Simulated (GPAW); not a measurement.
```
! title: 1T-PbSTe monolayer: simulated STM images
! method: GPAW, PAW setups; slab in vacuum (and 1 further level or step)
! program: GPAW 26.7.0
! settings of one run: mode pw, cutoff 400 eV, PBE, k mesh (9, 9), fermi-dirac smearing, smearing width 0.05 eV, nbands 200, dipole on, probe 5.8 Å, height 3 Å, vac 8 Å, STM (-1, 1) V
! cost: 3 runs, 18 min in all on 1 thread of Arm Neoverse V1, shared host (the runs of this entry)
! notes: The images are of Tersoff-Hamann type: an s-wave tip, no tip-sample forces, heights closer than in a microscope. The relaxation of atoms and cell ran in a fully periodic cell without the dipole layer, so the atoms of this polar layer felt a small spurious field. The layer’s cell and atoms come from the relaxation; spin-orbit coupling and temperature are left out.
! work function, upper and lower face: 5.975 and 5.255 eV
! dipole along the normal: -0.0503 e Å
! corrugation at -1 V: 0.470 Å
! corrugation at 1 V: 0.509 Å
CELL_PARAMETERS angstrom
3.80971 0.00000 0.00000
-1.90486 3.29931 0.00000
0.00000 0.00000 20.05050
ATOMIC_POSITIONS crystal
Te 0.66667 0.33333 0.39899
Pb 0.00000 0.00000 0.52448
S 0.33333 0.66667 0.60101
```

[Logs are printed without paths, hosts, clocks, repeated set-up lines and the standing remarks that a program may print on its own settings, such as how far it seeks lower states.]

[Hosts, paths, dates, database ids (printed as entryN), source tags and the programs' standing remarks are cut or masked in the printed files.]
